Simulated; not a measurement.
# Antifluorite-type Li2O, size series (324 atoms) under strain, part 2 of 3

How stiff is antifluorite-type Li2O, size series (324 atoms), and how do its levels respond to strain?

Kohn-Sham DFT, PBE, PAW (set soft_2), plane waves.

The cell: 108 O and 216 Li. The Brillouin zone is sampled at Γ only.

So far. Step 2 (Single point at the start): The r.m.s. force at the start is 0.24 eV/Å. Step 3 (Cell and atoms relaxed): The relaxation converged after 3 steps, with a largest force component of 0.019 eV/Å.

### 5. Volume -3 %

The relaxed cell is scaled evenly and the atoms are relaxed again; the stress at the end gives one point of P(V).

Contents of input.yaml:

```yaml
crystal:
  lattice:
    - [13.73696, 8.0e-05, 7.0e-05]
    - [8.0e-05, 13.73706, 0.00038]
    - [7.0e-05, 0.00038, 13.73717]
  atoms:
    - { symbol: O, position: [5.0e-05, 0.99976, 0.9999] }
    - { symbol: Li, position: [0.08347, 0.08332, 0.08347] }
    - { symbol: Li, position: [0.25031, 0.24955, 0.24971] }
    - { symbol: O, position: [0.00012, 0.16635, 0.16654] }
    - { symbol: Li, position: [0.08362, 0.2498, 0.24986] }
    - { symbol: Li, position: [0.25024, 0.08297, 0.08349] }
    [... 312 atom lines left out ...]
    - { symbol: O, position: [0.83336, 0.66642, 0.83326] }
    - { symbol: Li, position: [0.91675, 0.7497, 0.91669] }
    - { symbol: Li, position: [0.74989, 0.91658, 0.74996] }
    - { symbol: O, position: [0.83333, 0.83312, 0.66664] }
    - { symbol: Li, position: [0.91656, 0.91645, 0.75021] }
    - { symbol: Li, position: [0.74999, 0.74983, 0.91658] }
kpoints:
  mp_grid: { grid: [1, 1, 1] }
hamiltonian:
  xc: pbe
scf:
  occupations: { method: fixed }
output:
  forces: true
  eigenvalues: true
  stress: true
relax:
  f_tol: 0.05
  max_steps: 70
```

Command:

```bash
$ dft run input.yaml --threads 4 --pin off --max-ram 8192MiB --backend cpu --events-out ev --progress --plain --runs-dir out
```

Numbers of over 12 decimals in the logs are rounded to 6 here.

What it wrote:

```text
Warning: output.stress: scf.convergence.dr2_threshold = 1e-7 eV (the SCF's general default) is looser than the 1.08e-8 eV advised for a printed stress (1e-10 eV for each atom of the cell: 324, of which 108 are counted). What an SCF threshold leaves in a stress goes as its square root, and in the free energy as the threshold itself, and one threshold admits the most on a small cell: [...]
[...]
Crystal: 324 atoms, lattice volume = 2592.279 Å³
Basis set: ecut = 420 eV, 50685 PW (Γ), exchange–correlation on 192×192×192 points (8 copies of the dense FFT grid, shifted against one another)
Bands: 972, of which v1, the nominal top of the filled ones, is band 648 counted from 1 (647 counted from 0)
Symmetry: 1 space group operations
[...]
k-points: 1
[...]
SCF iter   1: F=—  HF=-105824.540693 eV  |F-HF|=—  |Δ(HF+E_count)|=         —  Δρ=6.56e-4  dr2=5.47e-3  ethr=1.77e-3  ⟨swp⟩=4.0  Hψ=3410  notcnv=0  defer=287
[...]
SCF iter   6: F=-105824.517180 eV  HF=-105824.517180 eV  |F-HF|=2.26e-8  |Δ(HF+E_count)|=   9.32e-8  Δρ=1.54e-6  dr2=4.29e-8  ethr=1.39e-11  ⟨swp⟩=20.0  Hψ=8291  notcnv=0
SCF 1 converged in 6 iterations: F = -105824.517180 eV  dr2 = 4.29e-8
[...]
relax step   1: F+E_penalty+E_count = -105824.51717976 eV  Δ(F+E_penalty+E_count) = +0.000e0 eV  max|allowed force component| = 2.172e-2 eV/Å  Δτ_max = 0.0000 Å  (6 SCF iters, dr2 threshold 6.25e-5 eV, accepted)
[...]
SCF iter   3: F=-105824.517180 eV  HF=-105824.517180 eV  |F-HF|=1.95e-9  |Δ(HF+E_count)|=   2.08e-8  Δρ=9.69e-7  dr2=2.05e-8  ethr=7.72e-12  ⟨swp⟩=3.0  Hψ=2823  notcnv=0
SCF 2 converged in 3 iterations: F = -105824.517180 eV  dr2 = 2.05e-8
relax step   2: F+E_penalty+E_count = -105824.51717977 eV  Δ(F+E_penalty+E_count) = -1.621e-8 eV  max|allowed force component| = 2.173e-2 eV/Å  Δτ_max = 0.0000 Å  (3 SCF iters, accepted)
SCF converged after 3 iterations
Free energy (F): -105824.517180 eV
[...]
Internal energy: -105824.517180 eV  (E = F + TS)
E sigma→0 (E₀):  -105824.517180 eV
Fermi energy:    3.116694 eV
[...]
--- Forces (eV/Å), atoms counted from 1 ---
  atom   1  O     -0.00541474     0.00361587     0.01661427
  atom   2  Li     0.00172923    -0.00932946    -0.01262700
  atom   3  Li    -0.01014014     0.00842772     0.00726722
  atom   4  O     -0.01362724     0.01063375    -0.00533605
  atom   5  Li    -0.00692192    -0.00144896     0.00780099
  atom   6  Li    -0.01127154     0.00610913    -0.00973866
  atom   7  O     -0.00075146    -0.00780657     0.00061682
  atom   8  Li     0.00775473     0.00736086     0.00368442
  atom   9  Li     0.00172952    -0.00960370     0.00396874
  atom  10  O     -0.00015387    -0.00495748     0.00983701
  atom  11  Li     0.00200065     0.00889514     0.00441199
  atom  12  Li     0.00996404    -0.00377392    -0.00025435
  atom  13  O      0.00338156    -0.00066851    -0.00682310
  atom  14  Li    -0.00343261     0.00693846     0.00848475
[...]
atom 323  Li     0.00886761    -0.00250851    -0.00484007
  atom 324  Li     0.00211133    -0.00038130    -0.00065676
  max |Σ_I F_I| component: 3.21e-5 eV/Å
--- Stress (GPa, compression-positive) ---
        2.594527      -0.000493      -0.000527
       -0.000493       2.593142      -0.003465
       -0.000527      -0.003465       2.591600
  P = ⅓ Tr σ = 2.5931 GPa (25.931 kbar)
--- Band table (eV) ---
[...]
--- Relaxed structure (2 steps of the walk, 2 accepted, 0 SCFs on fresh bases) ---
  F+E_penalty+E_count = -105824.51717977 eV   max|allowed force component| = 2.173e-2 eV/Å
  atoms:
    - { symbol: O, position: [4.9999999999999996e-5, 0.999760, 0.999900] }
    - { symbol: Li, position: [0.08347, 0.08332, 0.083470] }
    - { symbol: Li, position: [0.250310, 0.24955, 0.249710] }
    - { symbol: O, position: [0.00012, 0.166350, 0.166540] }
[...]
- { symbol: Li, position: [0.749990, 0.74983, 0.916580] }
```

The job ended after 5.1 min (4 threads of Arm Neoverse V2, shared host; peak memory 4.8 GiB; 20 min of CPU time).

The program notes that the SCF threshold is loose for the stress.

The relaxation converged after 2 steps, 0 eV below its start, with a largest force component of 0.022 eV/Å.

Volume -3 %: the energy stands 0.627 eV above that of the reference, at a pressure of 2.59 GPa.

### 6. Volume +3 %

The relaxed cell is scaled to another volume.

Input and log are left out; they have the form of those shown for this kind of step.

The job ended after 5.3 min (4 threads of Arm Neoverse V2, shared host; peak memory 5 GiB).

The relaxation converged after 2 steps, 0 eV below its start, with a largest force component of 0.017 eV/Å.

Volume +3 %: the energy stands 0.554 eV above that of the reference, at a pressure of -2.20 GPa.

### 7. Volume -6 %

The relaxed cell is scaled to another volume.

Input and log are left out; they have the form of those shown for this kind of step.

Elapsed: 4.8 min, on 4 threads of Arm Neoverse V2, shared host; peak memory 4.7 GiB.

The relaxation converged after 2 steps, 0 eV below its start, with a largest force component of 0.025 eV/Å.

Volume -6 %: the energy stands 2.65 eV above that of the reference, at a pressure of 5.56 GPa.

### 8. Volume +6 %

The relaxed cell is scaled to another volume.

Input and log are left out; they have the form of those shown for this kind of step.

Run time: 5.4 min. Hardware: 4 threads of Arm Neoverse V2, shared host; peak memory 5.1 GiB; 21 min of CPU time.

The relaxation converged after 2 steps, 0 eV below its start, with a largest force component of 0.015 eV/Å.

Volume +6 %: the energy stands 2.12 eV above that of the reference, at a pressure of -4.12 GPa.

### 9. Volume -10 %

The relaxed cell is scaled to another volume.

input.yaml, the sections that differ from step 5:

```yaml
crystal:
  lattice:
    - [13.39823, 8.0e-05, 7.0e-05]
    - [8.0e-05, 13.39833, 0.00037]
    - [7.0e-05, 0.00037, 13.39843]
  atoms:
    [... the 324 atom lines of step 5 ...]
# kpoints, hamiltonian, scf, output, relax: as in step 5
```

What it wrote:

```text
[...]
Crystal: 324 atoms, lattice volume = 2405.205 Å³
Basis set: ecut = 420 eV, 47089 PW (Γ), exchange–correlation on 180×180×180 points (8 copies of the dense FFT grid, shifted against one another)
Bands: 972, of which v1, the nominal top of the filled ones, is band 648 counted from 1 (647 counted from 0)
Symmetry: 1 space group operations
[...]
k-points: 1
[...]
SCF iter   1: F=—  HF=-105817.298245 eV  |F-HF|=—  |Δ(HF+E_count)|=         —  Δρ=9.43e-4  dr2=1.54e-2  ethr=1.77e-3  ⟨swp⟩=4.0  Hψ=3386  notcnv=0  defer=308
[...]
SCF iter   5: F=-105817.271212 eV  HF=-105817.271212 eV  |F-HF|=1.02e-7  |Δ(HF+E_count)|=   8.81e-6  Δρ=4.73e-6  dr2=4.61e-7  ethr=3.62e-10  ⟨swp⟩=2.0  Hψ=1084  notcnv=0  defer=321
SCF iter   6: F=-105817.271212 eV  HF=-105817.271212 eV  |F-HF|=7.84e-8  |Δ(HF+E_count)|=   3.02e-7  Δρ=2.98e-6  dr2=1.86e-7  ethr=3.56e-11  ⟨swp⟩=21.0  Hψ=8600  notcnv=0
SCF 1 converged in 6 iterations: F = -105817.271212 eV  dr2 = 1.86e-7
[...]
relax step   1: F+E_penalty+E_count = -105817.27121241 eV  Δ(F+E_penalty+E_count) = +0.000e0 eV  max|allowed force component| = 2.889e-2 eV/Å  Δτ_max = 0.0000 Å  (6 SCF iters, dr2 threshold 6.25e-5 eV, accepted)
[...]
SCF iter   3: F=-105817.271212 eV  HF=-105817.271212 eV  |F-HF|=2.42e-8  |Δ(HF+E_count)|=   3.97e-9  Δρ=1.01e-6  dr2=1.68e-8  ethr=7.72e-12  ⟨swp⟩=4.0  Hψ=2374  notcnv=0
SCF 2 converged in 3 iterations: F = -105817.271212 eV  dr2 = 1.68e-8
relax step   2: F+E_penalty+E_count = -105817.27121250 eV  Δ(F+E_penalty+E_count) = -9.192e-8 eV  max|allowed force component| = 2.889e-2 eV/Å  Δτ_max = 0.0000 Å  (3 SCF iters, accepted)
SCF converged after 3 iterations
Free energy (F): -105817.271212 eV
[...]
Internal energy: -105817.271212 eV  (E = F + TS)
E sigma→0 (E₀):  -105817.271212 eV
Fermi energy:    3.669679 eV
[...]
Σ components = -105817.271212   (vs F -105817.271212, Δ=0.00e0)
--- Forces (eV/Å), atoms counted from 1 ---
  atom   1  O     -0.00485554     0.00442612     0.02090556
  atom   2  Li     0.00205327    -0.01222122    -0.01610900
  atom   3  Li    -0.01362904     0.01077987     0.00998005
  atom   4  O     -0.01707463     0.01499165    -0.00844257
[...]
atom 324  Li     0.00309031    -0.00022715    -0.00088847
  max |Σ_I F_I| component: 3.24e-5 eV/Å
--- Stress (GPa, compression-positive) ---
       10.281626      -0.000264      -0.000710
       -0.000264      10.280090      -0.004787
       -0.000710      -0.004787      10.278597
  P = ⅓ Tr σ = 10.2801 GPa (102.801 kbar)
--- Band table (eV) ---
[...]
--- Relaxed structure (2 steps of the walk, 2 accepted, 0 SCFs on fresh bases) ---
  F+E_penalty+E_count = -105817.27121250 eV   max|allowed force component| = 2.889e-2 eV/Å
  atoms:
    - { symbol: O, position: [4.9999999999999996e-5, 0.999760, 0.999900] }
    - { symbol: Li, position: [0.083470, 0.083320, 0.08347] }
    - { symbol: Li, position: [0.25031, 0.249550, 0.249710] }
    - { symbol: O, position: [0.00012, 0.16635, 0.166540] }
[...]
- { symbol: Li, position: [0.74999, 0.749830, 0.91658] }
```

Elapsed: 4.5 min, on 4 threads; peak memory 4.5 GiB; 18 min of CPU time.

The relaxation converged after 2 steps, 0 eV below its start, with a largest force component of 0.029 eV/Å.

Volume -10 %: the energy stands 7.87 eV above that of the reference, at a pressure of 10.3 GPa.

### 10. Stretched by 1 % along x

The relaxed cell is strained along x alone, which gives the stiffness along x and its coupling to y and z.

input.yaml, the sections that differ from step 9:

```yaml
crystal:
  lattice:
    - [14.01591, 8.0e-05, 7.0e-05]
    - [8.0e-05, 13.87724, 0.00038]
    - [7.0e-05, 0.00038, 13.87735]
  atoms:
    [... the 324 atom lines of step 5 ...]
# kpoints, hamiltonian, scf, output, relax: as in step 9
```

What it wrote:

```text
[...]
Crystal: 324 atoms, lattice volume = 2699.174 Å³
Basis set: ecut = 420 eV, 52659 PW (Γ), exchange–correlation on 192×192×192 points (8 copies of the dense FFT grid, shifted against one another)
Bands: 972, of which v1, the nominal top of the filled ones, is band 648 counted from 1 (647 counted from 0)
Symmetry: 1 space group operations
[...]
k-points: 1
[...]
SCF iter   1: F=—  HF=-105824.996035 eV  |F-HF|=—  |Δ(HF+E_count)|=         —  Δρ=6.28e-4  dr2=5.36e-3  ethr=1.77e-3  ⟨swp⟩=4.0  Hψ=3383  notcnv=0  defer=292
[...]
SCF iter   5: F=-105824.971624 eV  HF=-105824.971625 eV  |F-HF|=4.04e-7  |Δ(HF+E_count)|=   2.69e-6  Δρ=5.59e-6  dr2=7.47e-7  ethr=3.97e-10  ⟨swp⟩=2.0  Hψ=1259  notcnv=0  defer=322
SCF iter   6: F=-105824.971625 eV  HF=-105824.971625 eV  |F-HF|=1.12e-7  |Δ(HF+E_count)|=   1.91e-8  Δρ=3.03e-6  dr2=1.98e-7  ethr=5.76e-11  ⟨swp⟩=19.0  Hψ=7584  notcnv=0
SCF 1 converged in 6 iterations: F = -105824.971625 eV  dr2 = 1.98e-7
[...]
relax step   1: F+E_penalty+E_count = -105824.97162469 eV  Δ(F+E_penalty+E_count) = +0.000e0 eV  max|allowed force component| = 1.851e-2 eV/Å  Δτ_max = 0.0000 Å  (6 SCF iters, dr2 threshold 6.25e-5 eV, accepted)
[...]
SCF iter   3: F=-105824.971625 eV  HF=-105824.971625 eV  |F-HF|=1.36e-8  |Δ(HF+E_count)|=   2.54e-8  Δρ=9.41e-7  dr2=2.57e-8  ethr=7.72e-12  ⟨swp⟩=3.0  Hψ=2885  notcnv=0
SCF 2 converged in 3 iterations: F = -105824.971625 eV  dr2 = 2.57e-8
relax step   2: F+E_penalty+E_count = -105824.97162480 eV  Δ(F+E_penalty+E_count) = -1.086e-7 eV  max|allowed force component| = 1.851e-2 eV/Å  Δτ_max = 0.0000 Å  (3 SCF iters, accepted)
SCF converged after 3 iterations
Free energy (F): -105824.971625 eV
[...]
Internal energy: -105824.971625 eV  (E = F + TS)
E sigma→0 (E₀):  -105824.971625 eV
Fermi energy:    2.846032 eV
[...]
Σ components = -105824.971625   (vs F -105824.971625, Δ=0.00e0)
--- Forces (eV/Å), atoms counted from 1 ---
  atom   1  O     -0.00567068     0.00318317     0.01441175
  atom   2  Li     0.00163724    -0.00806122    -0.01107423
  atom   3  Li    -0.00834537     0.00733819     0.00596658
  atom   4  O     -0.01208421     0.00847457    -0.00379772
[...]
atom 324  Li     0.00159828    -0.00050607    -0.00051324
  max |Σ_I F_I| component: 3.47e-5 eV/Å
--- Stress (GPa, compression-positive) ---
       -1.981933      -0.000588      -0.000443
       -0.000588      -0.145873      -0.002869
       -0.000443      -0.002869      -0.147342
  P = ⅓ Tr σ = -0.7584 GPa (-7.584 kbar)
--- Band table (eV) ---
[...]
--- Relaxed structure (2 steps of the walk, 2 accepted, 0 SCFs on fresh bases) ---
  F+E_penalty+E_count = -105824.97162480 eV   max|allowed force component| = 1.851e-2 eV/Å
  atoms:
    - { symbol: O, position: [5.0e-5, 0.999760, 0.999900] }
    - { symbol: Li, position: [0.08347, 0.083320, 0.08347] }
    - { symbol: Li, position: [0.250310, 0.249550, 0.249710] }
    - { symbol: O, position: [0.00012, 0.16635, 0.16654] }
[...]
- { symbol: Li, position: [0.74999, 0.74983, 0.916580] }
```

Elapsed: 5 min, on 4 threads; peak memory 4.9 GiB.

The relaxation converged after 2 steps, 0 eV below its start, with a largest force component of 0.019 eV/Å.

Stretched by 1 % along x: the energy stands 0.172 eV above that of the reference, at a pressure of -0.758 GPa.

(Part 2 of 3 ends here.)

[Logs are printed without paths, hosts, clocks, repeated set-up lines and the standing remarks that a program may print on its own settings, such as how far it seeks lower states.]

[Hosts, paths, dates, database ids (printed as entryN), source tags and the programs' standing remarks are cut or masked in the printed files.]
